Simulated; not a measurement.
## A YN/CaO heterostructure: alignment and tunnelling

Aim: the band alignment of YN/CaO and what a thin layer of the second crystal passes. The lead is YN rock salt(001) and the layer set into it CaO rock salt(001), on a common net of side 3.415 Å (-1.6 % and +0.0 % against typed lattice constants near PBE's). Layer spacings come from each crystal relaxed along the normal on that net, and the joins take the mean spacing. The first steps treat the bulk crystals alone. r2SCAN has lattice constants of its own, so the true strain differs.

Program: an electronic-structure code. Level of theory: r2SCAN DFT, plane waves, PAW files, in the first sound run; inputs show where later runs differ. Results are calculated unless marked as measured.

## (1) Starting point

It takes space group Fm-3m (No. 225, cubic). Conventional cell: a = 4.830 Å, b = 4.830 Å, c = 4.830 Å, α = 90.00°, β = 90.00°, γ = 90.00°. O has 6 Ca at 2.41 to 2.42 Å nearest. Nearest to Ca lie 6 O at 2.41 to 2.42 Å. Farther neighbours and most contacts between anions are not listed.

## (2) Relaxing along the normal, strain -0.0001, crystal CaO rock salt(001)

The crystal is held to the common net and relaxed along the normal.

Contents of input.yaml:

```yaml
crystal:
  lattice:
    - [3.415, 0.0, 0.0]
    - [0.0, 3.415, 0.0]
    - [0.0, 0.0, 4.8303224791]
  atoms:
    - { symbol: O, position: [0.0, 0.0, 0.0] }
    - { symbol: Ca, position: [0.5, 0.5, 0.0] }
    - { symbol: O, position: [0.5, 0.5, 0.5] }
    - { symbol: Ca, position: [0.0, 0.0, 0.5] }
kpoints:
  mp_grid: { grid: [8, 8, 6] }
scf:
  occupations: { method: fixed }
  max_iter: 120
hamiltonian:
  xc: r2scan
output: {}
relax:
  f_tol: 0.01
  max_steps: 40
  cell: { fix: [a, b, angles] }
```

The run is started by

```console
$ dft run input.yaml --threads 4 --pin off --max-ram 10240MiB --backend cpu --events-out ev --progress --plain --runs-dir out
```

Numbers of over 12 decimals in the logs are rounded to 6 here.

Log:

```text
Engine: dft, aarch64-unknown-linux-gnu
Pseudopotentials: kind: paw
Pseudopotential: O, paw, valence charge 6, recommended cutoff 500 eV (meta_gga), O.paw
Pseudopotential: Ca, paw, valence charge 10, recommended cutoff 500 eV (meta_gga), Ca.paw
Functional definition: r2SCAN
  parameter k0 = 0.174
  parameter k1 = 0.065
  parameter a1 = 4.9479
  exchange = r2scan_x(k0 = k0, k1 = k1, a1 = a1)
  correlation = r2scan_c
Crystal: 4 atoms, lattice volume = 56.332 Å³
Basis set: ecut = 500 eV, 1449 PW (Γ), exchange–correlation on 100×100×144 points (64 copies of the dense FFT grid, shifted against one another)
Bands: 20, of which v1, the nominal top of the filled ones, is band 16 counted from 1 (15 counted from 0)
Symmetry: 32 space group operations
Space group: I4/mmm (ITA 139), of the structure as read, at distance tolerance 3.8e-5 Å
k-points: 60 of 384
Non-local potential: O, projectors of the file, l = 0: 2, l = 1: 2, l = 2: 1
Non-local potential: Ca, projectors of the file, l = 0: 3, l = 1: 2, l = 2: 2
PAW form: soft (Blöchl's): semilocal exchange-correlation on the pseudo side does not see the compensation charge
PAW frozen core: O, regenerated for the run's functional (the file was generated under x = pbe(κ = 0.804, μ = 0.219515), c = pbe(β = 0.066725))
PAW frozen core: Ca, regenerated for the run's functional (the file was generated under x = pbe(κ = 0.804, μ = 0.219515), c = pbe(β = 0.066725))
PAW one-centre angular grid: O, 302 points (default); XC on 160 Gauss nodes
PAW one-centre angular grid: Ca, 302 points (default); XC on 160 Gauss nodes
Initial density: superposition of atomic densities (neutral atoms: chi_scale 0, normalization atom), corrected by the library's trained network
Initial wavefunctions: pseudopotential atomic-orbital guess
Functional: x = r2scan, c = r2scan; τ floored in thin density (d = 2e-4 eV/Å³)
SCF iter   1: F=—  HF=-4788.036441 eV  |F-HF|=—  |Δ(HF+E_count)|=         —  Δρ=1.07e-2  dr2=7.99e-2  dr2_τ=1.17e-1  ethr=1.77e-3  ⟨swp⟩=4.0  Hψ=5152  notcnv=0  defer=89
preconditioner: auto → none  [insulator: Δε(μ)=4.467 eV  Ē_g=18.185 eV  n_scr=14 (ndim 8)  ℏωp=26.2 eV  f_vac=0.000  ε∞_Penn≈3.1]
SCF iter   2: F=—  HF=-4788.186526 eV  |F-HF|=—  |Δ(HF+E_count)|=   1.50e-1  Δρ=9.78e-3  dr2=3.14e-2  dr2_τ=7.44e-3  ethr=2.50e-4  ⟨swp⟩=2.8  Hψ=2643  notcnv=0  defer=111
SCF iter   3: F=—  HF=-4788.179447 eV  |F-HF|=—  |Δ(HF+E_count)|=   7.08e-3  Δρ=2.45e-3  dr2=1.83e-3  dr2_τ=1.71e-4  ethr=9.81e-5  ⟨swp⟩=2.2  Hψ=1779  notcnv=0  defer=115
SCF iter   4: F=—  HF=-4788.179197 eV  |F-HF|=—  |Δ(HF+E_count)|=   2.50e-4  Δρ=5.76e-4  dr2=5.98e-5  dr2_τ=1.99e-5  ethr=5.73e-6  ⟨swp⟩=2.8  Hψ=2034  notcnv=0  defer=117
SCF iter   5: F=—  HF=-4788.179205 eV  |F-HF|=—  |Δ(HF+E_count)|=   8.45e-6  Δρ=7.55e-5  dr2=8.12e-7  dr2_τ=2.43e-7  ethr=1.87e-7  ⟨swp⟩=2.0  Hψ=1566  notcnv=0  defer=95
SCF iter   6: F=-4788.179206 eV  HF=-4788.179206 eV  |F-HF|=5.47e-9  |Δ(HF+E_count)|=   9.43e-7  Δρ=6.75e-6  dr2=1.11e-8  dr2_τ=3.15e-9  ethr=3.13e-10  ⟨swp⟩=4.1  Hψ=4328  notcnv=0
SCF 1 converged in 6 iterations: F = -4788.179206 eV  dr2 = 1.11e-8
  greatest PAW one-centre occupation: 0.995 electrons in one spin orbital (limit 2), on the Ca atom at site 3 (counted from 0), in its partial waves of l = 0
relax step   1: F+E_penalty+E_count = -4788.17920623 eV  Δ(F+E_penalty+E_count) = +0.000e0 eV  max|allowed force component| = 8.406e-30 eV/Å  Δτ_max = 0.0000 Å  P = -2.431 GPa  Ω = 56.332 Å³  fix = [a, b, alpha, beta, gamma]  reactions: a -2.423, b -2.423 GPa  (6 SCF iters, dr2 threshold 1.00e-7 eV, accepted)
Crystal: 4 atoms, lattice volume = 55.798 Å³
Initial density: handed on by an earlier stage of this run
Initial wavefunctions: those handed on with the density
iter 1 solved again at ethr=1.37e-6 eV; its pass at ethr=3.10e-3 eV (dr2=4.39e-4 eV) is discarded
SCF iter   1: F=—  HF=-4788.180440 eV  |F-HF|=—  |Δ(HF+E_count)|=         —  Δρ=1.01e-3  dr2=4.44e-4  dr2_τ=3.95e-3  ethr=1.37e-6  ⟨swp⟩=1.6  Hψ=6081  notcnv=0  defer=96
preconditioner: auto → none  [insulator: Δε(μ)=4.177 eV  Ē_g=18.109 eV  n_scr=14 (ndim 8)  ℏωp=26.3 eV  f_vac=0.000  ε∞_Penn≈3.1]
SCF iter   2: F=—  HF=-4788.184139 eV  |F-HF|=—  |Δ(HF+E_count)|=   3.70e-3  Δρ=5.00e-4  dr2=9.46e-5  dr2_τ=6.01e-6  ethr=1.37e-6  ⟨swp⟩=2.0  Hψ=2287  notcnv=0  defer=116
SCF iter   3: F=—  HF=-4788.184145 eV  |F-HF|=—  |Δ(HF+E_count)|=   6.61e-6  Δρ=4.24e-4  dr2=8.91e-5  dr2_τ=1.15e-5  ethr=2.95e-7  ⟨swp⟩=2.9  Hψ=2255  notcnv=0  defer=117
SCF iter   4: F=—  HF=-4788.184125 eV  |F-HF|=—  |Δ(HF+E_count)|=   2.06e-5  Δρ=5.57e-5  dr2=7.30e-7  dr2_τ=1.70e-7  ethr=2.78e-7  ⟨swp⟩=2.0  Hψ=1635  notcnv=0  defer=112
SCF iter   5: F=-4788.184125 eV  HF=-4788.184125 eV  |F-HF|=6.10e-8  |Δ(HF+E_count)|=   2.11e-7  Δρ=1.89e-5  dr2=6.99e-8  dr2_τ=3.09e-8  ethr=1.25e-9  ⟨swp⟩=4.0  Hψ=4088  notcnv=0
SCF 2 converged in 5 iterations: F = -4788.184125 eV  dr2 = 6.99e-8
relax step   2: F+E_penalty+E_count = -4788.18412514 eV  Δ(F+E_penalty+E_count) = -4.919e-3 eV  max|allowed force component| = 3.451e-30 eV/Å  Δτ_max = 0.0000 Å  P = -1.376 GPa  Ω = 55.798 Å³  energy of the carried Pulay correction = +1.691e-4 eV  fix = [a, b, alpha, beta, gamma]  reactions: a -1.885, b -1.885 GPa  (5 SCF iters, dr2 threshold 4.00e-7 eV, accepted)
Crystal: 4 atoms, lattice volume = 55.706 Å³
Basis set: ecut = 500 eV, 1433 PW (Γ), exchange–correlation on 100×100×144 points (64 copies of the dense FFT grid, shifted against one another)
iter 1 solved again at ethr=3.41e-8 eV; its pass at ethr=3.10e-3 eV (dr2=1.09e-5 eV) is discarded
SCF iter   1: F=—  HF=-4788.184137 eV  |F-HF|=—  |Δ(HF+E_count)|=         —  Δρ=1.84e-4  dr2=1.46e-5  dr2_τ=1.17e-4  ethr=3.41e-8  ⟨swp⟩=3.2  Hψ=6072  notcnv=0  defer=57
automatic band count: iteration 1 solves 19 bands in place of 20: the levels show a gap, and the empty bands left out lie too high to hold charge; the band table lists the bands solved (type scf.n_extra_bands for more)
preconditioner: auto → none  [insulator: Δε(μ)=4.161 eV  Ē_g=17.795 eV  n_scr=14 (ndim 8)  ℏωp=26.3 eV  f_vac=0.000  ε∞_Penn≈3.2]
SCF iter   2: F=—  HF=-4788.184249 eV  |F-HF|=—  |Δ(HF+E_count)|=   1.13e-4  Δρ=9.01e-5  dr2=3.04e-6  dr2_τ=2.37e-7  ethr=3.41e-8  ⟨swp⟩=2.0  Hψ=2112  notcnv=0  defer=58
SCF iter   3: F=—  HF=-4788.184250 eV  |F-HF|=—  |Δ(HF+E_count)|=   4.48e-7  Δρ=7.63e-5  dr2=2.90e-6  dr2_τ=3.80e-7  ethr=9.49e-9  ⟨swp⟩=3.0  Hψ=2088  notcnv=0  defer=58
SCF iter   4: F=-4788.184249 eV  HF=-4788.184249 eV  |F-HF|=5.17e-9  |Δ(HF+E_count)|=   6.58e-7  Δρ=1.05e-5  dr2=2.49e-8  dr2_τ=6.49e-9  ethr=9.98e-10  ⟨swp⟩=2.8  Hψ=4239  notcnv=0
SCF 3 converged in 4 iterations: F = -4788.184249 eV  dr2 = 2.49e-8
relax step   3: F+E_penalty+E_count = -4788.18424919 eV  Δ(F+E_penalty+E_count) = -1.241e-4 eV  max|allowed force component| = 8.110e-30 eV/Å  Δτ_max = 0.0000 Å  P = -1.185 GPa  Ω = 55.706 Å³  energy of the carried Pulay correction = +1.982e-4 eV  fix = [a, b, alpha, beta, gamma]  reactions: a -1.791, b -1.791 GPa  (4 SCF iters, dr2 threshold 3.19e-7 eV, accepted)
Initial wavefunctions: pseudopotential atomic-orbital guess (no wavefunctions were taken with the density)
iter 1 solved again at ethr=6.47e-7 eV; its pass at ethr=3.10e-3 eV (dr2=2.07e-4 eV) is discarded
SCF iter   1: F=—  HF=-4788.184039 eV  |F-HF|=—  |Δ(HF+E_count)|=         —  Δρ=3.59e-5  dr2=7.79e-8  dr2_τ=2.41e-7  ethr=6.47e-7  ⟨swp⟩=2.2  Hψ=7927  notcnv=0  defer=114
eigensolver tolerance schedule: the retry pair's looser diagonalisation over-reported the residual by 2655.23 of it (diagonalisation noise at 1.24 of the residual, at the tolerance the schedule requests for it); recorded, not acted on — ethr = c·dr2/N_el stays at c = 1.0e-1
preconditioner: auto → none  [insulator: Δε(μ)=4.159 eV  Ē_g=18.105 eV  n_scr=14 (ndim 8)  ℏωp=26.3 eV  f_vac=0.000  ε∞_Penn≈3.1]
SCF iter   2: F=—  HF=-4788.184038 eV  |F-HF|=—  |Δ(HF+E_count)|=   5.39e-7  Δρ=1.81e-5  dr2=1.92e-8  dr2_τ=2.01e-8  ethr=2.44e-10  ⟨swp⟩=2.2  Hψ=2193  notcnv=0  defer=76
SCF iter   3: F=—  HF=-4788.184038 eV  |F-HF|=—  |Δ(HF+E_count)|=   4.01e-8  Δρ=4.61e-6  dr2=1.08e-8  dr2_τ=1.33e-9  ethr=5.99e-11  ⟨swp⟩=2.9  Hψ=2142  notcnv=0  defer=76
SCF iter   4: F=—  HF=-4788.184038 eV  |F-HF|=—  |Δ(HF+E_count)|=   2.62e-9  Δρ=7.91e-7  dr2=1.38e-10  dr2_τ=5.60e-11  ethr=3.37e-11  ⟨swp⟩=2.0  Hψ=1630  notcnv=0  defer=76
SCF iter   5: F=-4788.184038 eV  HF=-4788.184038 eV  |F-HF|=9.09e-13  |Δ(HF+E_count)|=  2.00e-11  Δρ=2.94e-7  dr2=1.56e-11  dr2_τ=1.17e-11  ethr=1.00e-12  ⟨swp⟩=4.1  Hψ=4226  notcnv=0
SCF 4 converged in 5 iterations: F = -4788.184038 eV  dr2 = 1.56e-11
relax step   4: F+E_penalty+E_count = -4788.18403848 eV  Δ(F+E_penalty+E_count) = +2.107e-4 eV  max|allowed force component| = 5.559e-30 eV/Å  Δτ_max = 0.0000 Å  P = -1.182 GPa  Ω = 55.706 Å³  fix = [a, b, alpha, beta, gamma]  reactions: a -1.789, b -1.789 GPa  stress off target by 3.11e-2 GPa on what of the cell is left free  SCF on the basis re-selected at this cell (its energy is not comparable with the rows above)  (5 SCF iters)
basis re-selected at this cell: Δ(F+E_penalty+E_count) = +2.107e-4 eV, ΔP = +0.003 GPa vs the last step (what re-selecting the basis moved, of the pressure what is left beyond the Pulay correction that the steps carried, after the strain that the cell walked since its last selection, with what the two solves' SCF thresholds leave and, on support functions, any second-order correction that the steps lacked; it is no m [...]
SCF converged after 5 iterations
Free energy (F): -4788.184038 eV
Harris-Foulkes:  -4788.184038 eV  (|F-HF|=9.09e-13)
Internal energy: -4788.184038 eV  (E = F + TS)
E sigma→0 (E₀):  -4788.184038 eV
Fermi energy:    7.331732 eV
--- Per-component energies (eV) ---
  E_band       = -230.069856
  E_kinetic    = 913.665438
  E_local      = -1785.811966  (includes V_loc(G=0)·N_el)
  E_nonlocal   = 220.786202
  E_hartree    = 592.647586
  E_xc         = -424.563426
  E_vxc        = -605.406401  (∫ρ·V_xc dr)
  E_paw        = -2047.185962  (= ΣΔE_a)
  E_vpaw       = -195.903193  (= ΣTr[D̂ρ^β])
  E_aug_tail   = 0.001944  (compensation charges beyond the density's cutoff)
  E_vtau       = 37.302868  (kinetic-family band-sum trace: ∫τ·v_τ [+ j·A + Jᵃ·Aᵃ] dr)
  E_ewald      = -2257.218643
  E_core_change = -0.505212  (= ΣΔE_core)
  E_smearing   = -0.000000  (= −TS)
  E_closure    = -0.000000  (closes the sum)
  Σ components = -4788.184038   (vs F -4788.184038, Δ=0.00e0)
--- Forces (eV/Å), atoms counted from 1 ---
  atom   1  O     -0.00000000    -0.00000000     0.00000000
  atom   2  Ca     0.00000000    -0.00000000     0.00000000
  atom   3  O      0.00000000    -0.00000000    -0.00000000
  atom   4  Ca     0.00000000     0.00000000    -0.00000000
  max |Σ_I F_I| component: 6.46e-30 eV/Å
--- Stress (GPa, compression-positive) ---
       -1.788597       0.000000       0.000000
        0.000000      -1.788597       0.000000
        0.000000       0.000000       0.031106
  P = ⅓ Tr σ = -1.1820 GPa (-11.820 kbar)
--- Relaxed structure (3 steps of the walk, 3 accepted, 1 SCFs on fresh bases) ---
  F+E_penalty+E_count = -4788.18403848 eV   max|allowed force component| = 5.559e-30 eV/Å   (the final SCF, on the basis selected at the relaxed cell)
  cell:  # Å, volume = 55.7063 Å³
    - [3.415, 0, 0.0]
    - [0, 3.415, 0.0]
    - [0.0, 0.0, 4.776644]
  atoms:
    - { symbol: O, position: [0, 0.0, 0.0] }
    - { symbol: Ca, position: [0.5, 0.5, 0.0] }
    - { symbol: O, position: [0.5, 0.5, 0.500000] }
    - { symbol: Ca, position: [0, 0.0, 0.500000] }
```

Wall time 6.8 s (4 threads of Arm Neoverse V2, shared host); peak memory 0.53 GiB; 25 s of CPU time.

Step by step:

```
step  energy less that of the first step (eV)  largest force component (eV/Å)  pressure (GPa)  volume (Å³)
   1                                   0.0000                          0.0000           -2.43        56.33
   2                                  -0.0049                          0.0000           -1.38        55.80
   3                                  -0.0050                          0.0000           -1.19        55.71
  4*                                  -0.0048                          0.0000           -1.18        55.71
```

Relaxation steps marked * repeat the geometry before them on a plane-wave basis chosen anew for their cell, so energy and pressure can jump there.

The run keeps the 32 symmetry operations that it works with, so distortions that break them were not tested.

```
     cell as run  before  after  change
           a (Å)   3.415  3.415  +0.0 %
           b (Å)   3.415  3.415  +0.0 %
           c (Å)   4.830  4.777  -1.1 %
volume (Å³/atom)   14.08  13.93  -1.1 %
```

The relaxed structure:

```xyz
4
Lattice="3.4150 0.0000 0.0000 0.0000 3.4150 0.0000 0.0000 0.0000 4.7766" Properties=species:S:1:pos:R:3 pbc="T T T"
O     0.0000    0.0000    0.0000
Ca    1.7075    1.7075    0.0000
O     1.7075    1.7075    2.3883
Ca    0.0000    0.0000    2.3883
```

This step gave:

| Item | Value |
| --- | --- |
| free energy | -4788.1840 eV |
| Fermi energy | 7.332 eV |
| pressure | -1.182 GPa |

The cell shrank by 1.1 % in volume.

## (3) The bulk crystal and its band edges, strain -0.0001, crystal CaO rock salt(001)

The band edges of this cell are searched, off the mesh as well.

Changes to input.yaml since step 2:

```diff
@@ -4,3 +4,3 @@
     - [0.0, 3.415, 0.0]
-    - [0.0, 0.0, 4.8303224791]
+    - [0.0, 0.0, 4.7766435129]
   atoms:
@@ -12,2 +12,3 @@
   mp_grid: { grid: [8, 8, 6] }
+  band_path: { path: [VBM, CBM], npoints: 24 }
 scf:
@@ -17,6 +18,7 @@
   xc: r2scan
-output: {}
-relax:
-  f_tol: 0.01
-  max_steps: 40
-  cell: { fix: [a, b, angles] }
+output:
+  eigenvalues: true
+checkpoint:
+  write: CaO.run
+  compress: false
+  write_wavefunctions: false
```

Log:

```text
[...]
Crystal: 4 atoms, lattice volume = 55.706 Å³
Basis set: ecut = 500 eV, 1433 PW (Γ), exchange–correlation on 100×100×144 points (64 copies of the dense FFT grid, shifted against one another)
Bands: 20, of which v1, the nominal top of the filled ones, is band 16 counted from 1 (15 counted from 0)
Symmetry: 32 space group operations
[...]
k-points: 60 of 384
[...]
SCF iter   1: F=—  HF=-4788.038143 eV  |F-HF|=—  |Δ(HF+E_count)|=         —  Δρ=1.07e-2  dr2=7.87e-2  dr2_τ=1.19e-1  ethr=1.77e-3  ⟨swp⟩=4.0  Hψ=5173  notcnv=0  defer=83
[...]
SCF iter   6: F=-4788.184038 eV  HF=-4788.184038 eV  |F-HF|=4.58e-9  |Δ(HF+E_count)|=   9.20e-7  Δρ=6.37e-6  dr2=9.90e-9  dr2_τ=2.68e-9  ethr=3.13e-10  ⟨swp⟩=5.4  Hψ=5073  notcnv=0
SCF 1 converged in 6 iterations: F = -4788.184038 eV  dr2 = 9.90e-9
[...]
NSCF: frozen V_eff on 40 k-points
[...]
SCF converged after 6 iterations
Free energy (F): -4788.184038 eV
[...]
Internal energy: -4788.184038 eV  (E = F + TS)
E sigma→0 (E₀):  -4788.184038 eV
Fermi energy:    7.331797 eV
[...]
--- Band table (eV; the first three rows and the last of 60) ---
  k-point 0: bands = [... 12 lower, 6.9179, 7.3058, 7.3058, 7.3318, 11.4905, 12.7157, 14.1341, 14.1341]
  k-point 1: bands = [... 12 lower, 6.9182, 6.9182, 7.2454, 7.2454, 11.6228, 13.0832, 13.9403, 14.4097]
  k-point 2: bands = [... 12 lower, 6.9343, 6.9343, 7.1139, 7.1139, 12.0076, 13.3094, 13.8010, 15.1313]
  k-point 59: bands = [... 12 lower, 6.2455, 6.2455, 6.2455, 6.2455, 14.2877, 14.2877, 14.2877, 14.2877]
```

Run time: 4.4 s. Hardware: 4 threads; peak memory 0.49 GiB; 16 s of CPU time.

Reading the cycles: dr2 is the Hartree energy of the density residual (eV), the measure of convergence; HF is the Harris–Foulkes estimate of the energy, which meets the free energy F at convergence.

This step gave:

| Quantity | Value |
| --- | --- |
| gap on the k-mesh | 4.159 eV |
| gap on path | 4.159 eV, by band count; negative where bands overlap |
| edge places on path | 0, 0 1/A along the path |

Levels at VBM (eV): -1.28, -0.41, -0.41, -0.03, -0.03, 0.00, 4.16, 5.38, 6.80, 6.80.

The searched edges give 4.16 eV, as on the mesh.

(Continued in part 2 of 6.)

[Logs are printed without paths, hosts, clocks, repeated set-up lines and the standing remarks that a program may print on its own settings, such as how far it seeks lower states.]

[Hosts, paths, dates, database ids (printed as entryN), source tags and the programs' standing remarks are cut or masked in the printed files.]
